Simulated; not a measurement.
## SnSeS (1T monolayer (Janus)): G0W0 under other settings

A base run on SnSeS (1T monolayer (Janus)), then changed inputs.

Main program and level: unnamed code; G0W0 on PBE, plane waves, PAW; PAW set soft_1.

**1. The starting structure**

The cell holds 3 atoms: 1 Sn, 1 S and 1 Se. Cell: a = 3.788 Å, b = 3.788 Å, c = 29.300 Å, α = 90.0°, β = 90.0°, γ = 120.0°. Vacuum lies along c.

The structure was relaxed with PBE. The runs that relaxed it are not among those shown. The Coulomb interaction is cut off across the vacuum.

**2. The base run: 6×6×1 mesh, 328 empty bands, screening to 54 eV, PAW set soft_1 files**

Now the one-shot GW correction: screening in the RPA, then the self-energy of the levels asked for. This step takes PAW set soft_1 files.

Input file input.yaml:

```yaml
crystal:
  lattice:
    - [3.7883324457, 0.0, 0.0]
    - [-1.8941662229, 3.280792136, 0.0]
    - [0.0, 0.0, 29.3]
  atoms:
    - { symbol: Sn, position: [0.0, 0.0, 0.5026720531] }
    - { symbol: S, position: [0.3333333333, 0.6666666667, 0.5523797942] }
    - { symbol: Se, position: [0.6666666667, 0.3333333333, 0.4476202058] }
  periodic: [true, true, false]
kpoints:
  mp_grid: { grid: [6, 6, 1] }
hamiltonian:
  xc: pbe
  pseudopotentials: { kind: paw, paw: { folder: soft_1 } }
scf:
  occupations: { method: fixed }
gw:
  n_empty_bands: 328
  ecut_chi: 54.0
  qp_bands: [v2, c2]
  qp_kpoints: band_edges
  screening: { model: contour_deformation }
```

Started as:

```
$ dft run input.yaml --threads 8 --pin off --max-ram 17510MiB --backend cpu --events-out ev --progress --plain --runs-dir out
```

Numbers of over 12 decimals in the logs are rounded to 6 here.

Output:

```text
Engine: dft, aarch64-unknown-linux-gnu
Pseudopotentials: kind: paw
Pseudopotential: Sn, paw, valence charge 14, recommended cutoff 420 eV (normal), soft_1/Sn.paw
Pseudopotential: S, paw, valence charge 6, recommended cutoff 420 eV (normal), soft_1/S.paw
Pseudopotential: Se, paw, valence charge 16, recommended cutoff 420 eV (normal), soft_1/Se.paw
Functional definition: PBE
  parameter kappa = 0.804
  parameter beta = 0.066725
  exchange = pbe_x(kappa = kappa, mu = beta*pi^2/3)
  correlation = pbe_c(beta = beta)
Crystal: 3 atoms, lattice volume = 364.162 Å³
Basis set: ecut = 420 eV, 7093 PW (Γ)
Bands: 22, of which v1, the nominal top of the filled ones, is band 18 counted from 1 (17 counted from 0)
Symmetry: 6 space group operations
Space group: P3m1 (ITA 156), of the structure as read, at distance tolerance 7.1e-5 Å
k-points: 7 of 36 (time reversal used)
Non-local potential: Sn, projectors of the file, l = 0: 2, l = 1: 2, l = 2: 2, l = 3: 1
Non-local potential: S, projectors of the file, l = 0: 2, l = 1: 2, l = 2: 1
Non-local potential: Se, projectors of the file, l = 0: 2, l = 1: 2, l = 2: 3, l = 3: 1
PAW form: soft (Blöchl's): semilocal exchange-correlation on the pseudo side does not see the compensation charge
PAW one-centre angular grid: Sn, 590 points (default); XC on 64 Gauss nodes
PAW one-centre angular grid: S, 110 points (default); XC on 64 Gauss nodes
PAW one-centre angular grid: Se, 590 points (default); XC on 64 Gauss nodes
Initial density: superposition of atomic densities (neutral atoms: chi_scale 0, normalization atom)
Initial wavefunctions: pseudopotential atomic-orbital guess
Functional: x = pbe(κ = 0.804, μ = 0.219515), c = pbe(β = 0.066725)
SCF iter   1: F=—  HF=-12396.886376 eV  |F-HF|=—  |Δ(HF+E_count)|=         —  Δρ=1.59e-2  dr2=1.52e0  ethr=3.10e-3  ⟨swp⟩=8.1  Hψ=810  notcnv=0  defer=13
preconditioner: auto → none  [insulator: Δε(μ)=1.217 eV  Ē_g=15.286 eV  n_scr=16 (ndim 8)  ℏωp=9.9 eV  f_vac=0.763  ε∞_Penn≈1.4]
SCF iter   2: F=—  HF=-12396.626227 eV  |F-HF|=—  |Δ(HF+E_count)|=   2.60e-1  Δρ=9.11e-3  dr2=1.19e0  ethr=3.10e-3  ⟨swp⟩=5.0  Hψ=426  notcnv=0  defer=11
SCF iter   3: F=—  HF=-12396.720660 eV  |F-HF|=—  |Δ(HF+E_count)|=   9.44e-2  Δρ=8.17e-3  dr2=2.37e0  ethr=3.10e-3  ⟨swp⟩=5.4  Hψ=319  notcnv=0  defer=13
SCF iter   4: F=—  HF=-12396.477219 eV  |F-HF|=—  |Δ(HF+E_count)|=   2.43e-1  Δρ=3.81e-3  dr2=9.59e-2  ethr=3.10e-3  ⟨swp⟩=4.1  Hψ=263  notcnv=0  defer=13
SCF iter   5: F=—  HF=-12396.469258 eV  |F-HF|=—  |Δ(HF+E_count)|=   7.96e-3  Δρ=1.68e-3  dr2=6.69e-3  ethr=2.66e-4  ⟨swp⟩=4.0  Hψ=272  notcnv=0  defer=14
SCF iter   6: F=—  HF=-12396.470003 eV  |F-HF|=—  |Δ(HF+E_count)|=   7.44e-4  Δρ=3.23e-4  dr2=2.98e-4  ethr=1.86e-5  ⟨swp⟩=4.1  Hψ=277  notcnv=0  defer=14
[...]
Fermi energy:    -6.252340 eV
--- Per-component energies (eV) ---
  E_band       = -979.899365
  E_kinetic    = 382.991236
  E_local      = -59618.031331  (includes V_loc(G=0)·N_el)
  E_nonlocal   = -174.888590
  E_hartree    = 29602.962077
  E_xc         = -298.188357
  E_vxc        = -251.235010  (∫ρ·V_xc dr)
  E_paw        = -7110.302315  (= ΣΔE_a)
  E_vpaw       = -524.629805  (= ΣTr[D̂ρ^β])
  E_aug_tail   = -0.000088  (compensation charges beyond the density's cutoff)
  E_ewald      = 24818.987297
  E_smearing   = -0.000000  (= −TS)
  E_closure    = -0.000000  (closes the sum)
  Σ components = -12396.470069   (vs F -12396.470069, Δ=0.00e0)
--- Band table (eV; the first three rows and the last of 7) ---
  k-point 0: bands = [... 14 lower, -7.1456, -7.1456, -6.2523, -6.2523, -4.5987, -2.9803, -1.4558, -1.4558]
  k-point 1: bands = [... 14 lower, -7.6411, -7.4674, -7.1672, -6.3101, -3.9810, -2.2161, -1.1830, -0.9099]
  k-point 2: bands = [... 14 lower, -8.4407, -8.3477, -6.9789, -6.5291, -4.7786, -1.9088, -0.5743, -0.3194]
  k-point 6: bands = [... 14 lower, -9.7748, -9.4853, -7.1600, -7.0216, -4.2243, -0.7617, -0.6465, 0.4700]
--- G₀W₀: contour deformation, 7 samples at zero and on the imaginary axis and 3 off it, 36 q-points, 328 empty bands' worth ---
  eigenvalues of the whole cell's RPA ε∞ on this k-mesh (on a slab, of 1 + 4πα/V) = 1.1645, 2.9567, 2.9567; static W/v taken at q = 0 is 0.539796
  gw.qp_kpoints: band_edges: 6 of 7 stored k-points solved, in 1 pass; an edge of the gap read off the rows below is read off those points alone
    valence top: of the k-points left out ik 5 came nearest to being solved in a further pass, in band 18 (counted from 1, as in the quasiparticle table): it holds the edge there only if its correction is more favourable than any solved in that band by at least 0.545 eV; those differ by 0.106 eV
    conduction bottom: of the k-points left out ik 5 came nearest to being solved in a further pass, in band 19 (counted from 1, as in the quasiparticle table): it holds the edge there only if its correction is more favourable than any solved in that band by at least 0.847 eV; those differ by 0.143 eV
    ik  band        ε_KS         Σx   Σc(E_QP)       V_xc       Z   E_QP_lin       E_QP  E_QP is
     0    17     -6.2523   -17.5309     1.7058   -15.4594  0.7228    -6.6228    -6.6181  root
     0    18     -6.2523   -17.5309     1.7058   -15.4594  0.7228    -6.6228    -6.6181  root
     0    19     -4.5987   -11.1598    -2.6932   -14.5871  0.7576    -3.8490    -3.8646  root
     0    20     -2.9803    -8.1181    -3.5264   -12.2862  0.7677    -2.3250    -2.3386  root
     1    17     -7.1672   -16.9280     2.4137   -14.0125  0.7001    -7.6825    -7.6691  root
     1    18     -6.3101   -17.5848     1.7580   -15.4686  0.7200    -6.6728    -6.6683  root
     1    19     -3.9810   -11.7779    -2.9485   -15.5506  0.7361    -3.1283    -3.1568  root
     1    20     -2.2161    -7.8041    -3.5927   -12.0491  0.7663    -1.5532    -1.5637  root
[...]
6    17     -7.1600   -17.2951     2.4127   -14.4307  0.6894    -7.6210    -7.6117  root
     6    18     -7.0216   -17.1464     2.1590   -14.5230  0.7052    -7.4968    -7.4861  root
     6    19     -4.2243   -11.1705    -2.9897   -14.9754  0.7313    -3.3808    -3.4090  root
     6    20     -0.7617    -7.8342    -3.8882   -12.4254  0.7494    -0.0301    -0.0588  root
[key lines of the parts left out:]
SCF converged after 9 iterations
Free energy (F): -12396.470069 eV
```

The job ended after 1.7 min (8 threads of Arm Neoverse V1, shared host; peak memory 5 GiB).

This step gave:

```yaml
bands_summed: 346
plane_waves_in_the_screening_matrix: 323
q_points_in_the_mesh: 36
g0w0_gap_on_the_mesh: 2.035 eV
k_of_the_valence_top: 0, 0, 0
k_of_the_conduction_bottom: 0, -0.5, 0
starting_gap_on_the_mesh: 0.9725 eV
z_at_the_valence_top: 0.7228
z_at_the_conduction_bottom: 0.7483
least_direct_g0w0_gap_on_the_computed_points: 2.450 eV
```

The gap on the mesh goes from 0.97 eV to 2.03 eV, a correction of +1.06 eV. Between the two edge states, bare exchange in place of the xc potential would open the gap by 5.40 eV, and correlation takes back 4.34 eV.

**3. Variant: frequency model**

Edit input.yaml of step 2 so:

```diff
@@ -22,2 +22,2 @@
   qp_kpoints: band_edges
-  screening: { model: contour_deformation }
+  screening: { model: godby_needs }
```

Output:

```text
[...]
Crystal: 3 atoms, lattice volume = 364.162 Å³
Basis set: ecut = 420 eV, 7093 PW (Γ)
Bands: 22, of which v1, the nominal top of the filled ones, is band 18 counted from 1 (17 counted from 0)
Symmetry: 6 space group operations
[...]
k-points: 7 of 36 (time reversal used)
[...]
SCF iter   1: F=—  HF=-12396.886376 eV  |F-HF|=—  |Δ(HF+E_count)|=         —  Δρ=1.59e-2  dr2=1.52e0  ethr=3.10e-3  ⟨swp⟩=8.1  Hψ=810  notcnv=0  defer=13
[...]
SCF iter   9: F=-12396.470069 eV  HF=-12396.470070 eV  |F-HF|=5.51e-8  |Δ(HF+E_count)|=   5.42e-7  Δρ=4.76e-6  dr2=8.13e-8  ethr=2.78e-10  ⟨swp⟩=17.1  Hψ=1042  notcnv=0
SCF 1 converged in 9 iterations: F = -12396.470069 eV  dr2 = 8.13e-8
[...]
NSCF: frozen V_eff on 7 k-points
G₀W₀ screening: q 1/7
[... further progress lines ...]
SCF converged after 9 iterations
Free energy (F): -12396.470069 eV
[...]
Internal energy: -12396.470069 eV  (E = F + TS)
E sigma→0 (E₀):  -12396.470069 eV
Fermi energy:    -6.252340 eV
[...]
--- Band table (eV; the first three rows and the last of 7) ---
  k-point 0: bands = [... 14 lower, -7.1456, -7.1456, -6.2523, -6.2523, -4.5987, -2.9803, -1.4558, -1.4558]
  k-point 1: bands = [... 14 lower, -7.6411, -7.4674, -7.1672, -6.3101, -3.9810, -2.2161, -1.1830, -0.9099]
  k-point 2: bands = [... 14 lower, -8.4407, -8.3477, -6.9789, -6.5291, -4.7786, -1.9088, -0.5743, -0.3194]
  k-point 6: bands = [... 14 lower, -9.7748, -9.4853, -7.1600, -7.0216, -4.2243, -0.7617, -0.6465, 0.4700]
--- G₀W₀: ω_p = 30.5700 eV, 36 q-points, 328 empty bands' worth ---
[...]
GN-PPA: 1557226/3877333 pairs with Re ω̃² < 0 across q-mesh
[...]
0    17     -6.2523   -17.5309     1.6730   -15.4594  0.7753    -6.6523    -6.6509  root
     0    18     -6.2523   -17.5309     1.6730   -15.4594  0.7753    -6.6523    -6.6509  root
     0    19     -4.5987   -11.1598    -2.6287   -14.5871  0.7989    -3.7957    -3.8001  root
     0    20     -2.9803    -8.1181    -3.5378   -12.2862  0.8074    -2.3468    -2.3500  root
     1    17     -7.1672   -16.9280     2.3231   -14.0125  0.7672    -7.7633    -7.7597  root
     1    18     -6.3101   -17.5848     1.7283   -15.4686  0.7722    -6.6994    -6.6980  root
     1    19     -3.9810   -11.7779    -2.8321   -15.5506  0.7862    -3.0337    -3.0405  root
     1    20     -2.2161    -7.8041    -3.5864   -12.0491  0.8065    -1.5531    -1.5574  root
[...]
6    17     -7.1600   -17.2951     2.3237   -14.4307  0.7631    -7.7035    -7.7008  root
     6    18     -7.0216   -17.1464     2.0814   -14.5230  0.7683    -7.5666    -7.5637  root
     6    19     -4.2243   -11.1705    -2.8724   -14.9754  0.7834    -3.2847    -3.2917  root
     6    20     -0.7617    -7.8342    -3.8437   -12.4254  0.7954    -0.0066    -0.0143  root
```

Elapsed: 87 s, on 8 threads; peak memory 5 GiB.

The G0W0 gap on the mesh is 2.122 eV.

Against the base:

| setting | base | variant |
| --- | --- | --- |
| frequency model | contour deformation | plasmon pole |

| quantity | variant | base |
| --- | --- | --- |
| starting gap on the mesh | 0.973 | 0.973 |
| G0W0 gap on the mesh | 2.122 | 2.035 |
| least direct G0W0 gap on the computed points | 2.552 | 2.450 |
| Z at the valence top | 0.775 | 0.723 |
| Z at the conduction bottom | 0.792 | 0.748 |

**4. Results**

- base: 2.03 eV, 1.7 min
- frequency model: 2.12 eV, 87 s

What this shows: Frequency model: the gap moves by +0.09 eV. All runs here use a coarse mesh and modest cutoffs; they test settings and are not final values. The mesh in the plane is coarse for a sheet; gap and any exciton binding can still move on denser ones. The many-body steps are scalar-relativistic: spin-orbit coupling is not in them.

[Paths, hosts, dates, memory and timing lines, banners, echoed tables and standing remarks are left out of the program output.]

[Logs are printed without paths, hosts, clocks, repeated set-up lines and the standing remarks that a program may print on its own settings, such as how far it seeks lower states.]

[Runs of the session that timed out or met a known fault of the program may be left out.]

[Cells called generated may have been cut or substituted from an entry of the Crystallography Open Database or the Materials Project.]

[Hosts, paths, dates, database ids (printed as entryN), source tags and the programs' standing remarks are cut or masked in the printed files.]
